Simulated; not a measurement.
# 1T-ZrSeTe bilayer, AB: dipole of the cell against applied field, fitted and tested on a withheld row

System: 1T-ZrSeTe bilayer, AB, 2 Te, 2 Zr and 2 Se in the cell. Cell as run: a = 3.904, b = 3.904, c = 28.075 Å, angles 90.0, 90.0, 120.0°, 6 atoms. From the study “1T-ZrSeTe bilayer (AB) in a perpendicular field”.

Method: plane-wave DFT, r2SCAN-D4, built-in PAW; response to a field along the normal, atoms held. The program's warnings: xc potential rough in thin density. Semilocal functionals give gaps that are too small, and excitons are not included. Spin-orbit coupling is left out, which matters for the bands of elements this heavy.

Computed values, one withheld:

| applied field (V/Å) | dipole of the cell (e·Å) |
| --- | --- |
| -0.05 | -0.0410 |
| 0 | 0.0025 |
| 0.05 | 0.0460 |
| 0.1 | ? |
| 0.2 | 0.1764 |
| 0.3 | 0.2632 |

Fit the rows given and predict the dipole of the cell at applied field = 0.1 V/Å.

**Law.** In a weak field the induced dipole is proportional to the field, so the points should lie on a straight line whose intercept is the permanent dipole. In symbols, p = c0 + c1 F, with dipole of the cell in e·Å.

**Fit.** Least squares on 5 rows: the means are 0.1 for F and 0.08942 for the value; the sums about the means are Sxx = 0.085 and Sxy = 0.07388. So c1 = Sxy/Sxx = 0.869176 and c0 = 0.08942 − c1 × 0.1 = 0.0025024.

| applied field (V/Å) | computed | fit | computed − fit |
| --- | --- | --- | --- |
| -0.05 | -0.0410 | -0.04096 | -0.00004 |
| 0 | 0.0025 | 0.00250 | 0.00000 |
| 0.05 | 0.0460 | 0.04596 | 0.00004 |
| 0.2 | 0.1764 | 0.17634 | 0.00006 |
| 0.3 | 0.2632 | 0.26326 | -0.00006 |

The slope, 0.869 e Å²/V, is the response of the cell; times 14.40 eV Å it is a polarisability volume α of 12.5 Å³. Over the cell's area of 13.2 Å², 4πα/A = 11.9 Å, which in a slab model is d (1 − 1/ε).

**Prediction.** At applied field = 0.1 V/Å the law predicts 0.08942 e·Å. The computed value is 0.0895 e·Å, 0.00008 above the prediction (0.1 % of it). The row lies between fitted rows, so this is an interpolation. The miss is 1.8 times the rms residual of the fit, 0.00005.

Wall times in the study that this comes from, which may hold more runs than are used here (r2SCAN-D4, ZrTeSe, 6 atoms, k-mesh 12×12×1, cutoff 500 eV), all on 4 threads of Intel Xeon Platinum 8259CL at 2.50GHz (Skylake/Cascade Lake), shared host:

| run | runs | wall time |
| --- | --- | --- |
| SCF, bands and DOS | 2 | 68 to 84 s each |
| SCF and bands | 4 | 37 to 42 s each |

[Hosts, paths, dates, database ids (printed as entryN), source tags and the programs' standing remarks are cut or masked in the printed files.]

[Maps of the electrostatic potential energy from the program leave out the sawtooth potential of an applied field or a dipole correction, so their vacuum need not be flat; planar profiles and work functions include it.]
